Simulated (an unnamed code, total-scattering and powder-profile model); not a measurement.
# What does this PDF say?

The sample is crystalline MgAl2Rh3. G(r) = 4πr[ρ(r) − ρ₀] is calculated in real space: each pair gives a Gaussian of variance (Ui + Uj)(1 − δ₂/r² + Qbroad²r²) and weight bi bj/⟨b⟩², damped by exp(−(Qdamp r)²/2) and cut at Qmax. Settings: neutron weights, Uiso Rh 0.0098, Al 0.0122, Mg 0.0158 Å², Qmax 35 Å⁻¹, Qdamp 0.02 Å⁻¹, Qbroad 0.017 Å⁻¹, δ₂ 2.5 Å², r up to 20.0 Å.

```text
 0.90  -0.69   1.00  -0.77   1.10  -0.85   1.20  -0.93
 1.30  -1.00   1.40  -1.08   1.50  -1.16   1.60  -1.24
 1.70  -1.31   1.80  -1.39   1.90  -1.47   2.00  -1.54
 2.10  -1.57   2.20  -1.24   2.30   0.32   2.40   2.53
 2.50   2.52   2.60   1.21   2.70   1.40   2.80   1.18
 2.90  -0.34   3.00  -0.86   3.10   0.36   3.20   2.22
 3.30   2.97   3.40   1.76   3.50  -0.11   3.60  -0.94
 3.70  -1.06   3.80  -1.58   3.90  -2.39   4.00  -2.91
 4.10  -3.12   4.20  -3.14   4.30  -2.72   4.40  -1.01
 4.50   2.32   4.60   5.19   4.70   5.10   4.80   2.96
 4.90   1.09   5.00   0.16   5.10  -0.40   5.20  -1.15
 5.30  -1.66   5.40  -1.29   5.50  -0.73   5.60  -0.95
 5.70  -1.43   5.80  -1.06   5.90   0.50   6.00   2.28
 6.10   2.42   6.20   0.75   6.30  -1.06   6.40  -1.73
 6.50  -0.92   6.60   0.32   6.70   0.19   6.80  -1.00
 6.90  -1.49   7.00  -0.87   7.10   0.44   7.20   2.13
 7.30   3.25   7.40   2.88   7.50   1.14   7.60  -1.12
 7.70  -2.64   7.80  -2.36   7.90  -0.63   8.00   1.25
 8.10   2.42   8.20   2.18   8.30   0.42   8.40  -1.67
 8.50  -3.18   8.60  -3.93   8.70  -3.53   8.80  -2.00
 8.90   0.04   9.00   2.25   9.10   4.06   9.20   4.17
 9.30   2.15   9.40  -0.45   9.50  -1.83   9.60  -1.88
 9.70  -1.30   9.80  -0.53   9.90   0.09  10.00   0.50
10.10   1.11  10.20   1.91  10.30   2.40  10.40   2.37
10.50   1.63  10.60  -0.15  10.70  -2.54  10.80  -4.08
10.90  -3.76  11.00  -2.11  11.10  -0.32  11.20   0.76
11.30   1.06  11.40   1.05  11.50   0.99  11.60   0.57
11.70  -0.37  11.80  -1.21
```
(pairs of r in Å and G in Å⁻²)

Q: Which pairs make the first peaks, at what distances and how many?

| maximum (Å) | G (Å⁻²) | heaviest pairs near it |
| --- | --- | --- |
| 2.45 | 2.9 | Rh–Al 2.444 Å, 4 per Rh on average |
| 3.29 | 3.0 | Rh–Mg 3.322 Å, 4 per Rh on average; Al–Mg 3.182 Å, 3 per Al on average |

Weights bi bj/⟨b⟩² an atom pair: Rh–Rh 1.39, Rh–Al 0.82, Rh–Mg 1.27, Al–Al 0.48, Al–Mg 0.75, Mg–Mg 1.16.

Further pairs under 3.3 Å, not among the heaviest above: Rh–Rh 2.756 Å, 4 per Rh; Al–Al 3.182 Å, 3 per Al.

Some elements scatter nearly alike (Rh and Mg), so their split among the neighbours comes from the model, not from G(r).

Below the shortest distance G follows −4πρ₀r with ρ₀ = 0.0615 Å⁻³, a slope of -0.772 Å⁻³. The cut at Qmax adds ripples of period 2π/Qmax = 0.18 Å.

The structure:

Space group P6/mmm (no. 191), a = 5.5122 Å, c = 3.7100 Å.

| site | atom | x | y | z |
| --- | --- | --- | --- | --- |
| 3g | Rh | 0 | 1/2 | 1/2 |
| 2c | Al | 2/3 | 1/3 | 0 |
| 1a | Mg | 0 | 0 | 0 |

The structure is made up (other elements in a known structure type) and was relaxed with DFT (r2SCAN) in that symmetry; it need not be stable.

Cost of the run (unnamed code, cell relaxation, r2SCAN, MgAl2Rh3, 6 atoms, k-mesh 6×6×9, cutoff 500 eV): 60 s of wall time on 4 threads of Arm Neoverse V1, shared host.

[Logs are printed without paths, hosts, clocks, repeated set-up lines and the standing remarks that a program may print on its own settings, such as how far it seeks lower states.]

[A formula made up here can match a known compound.]
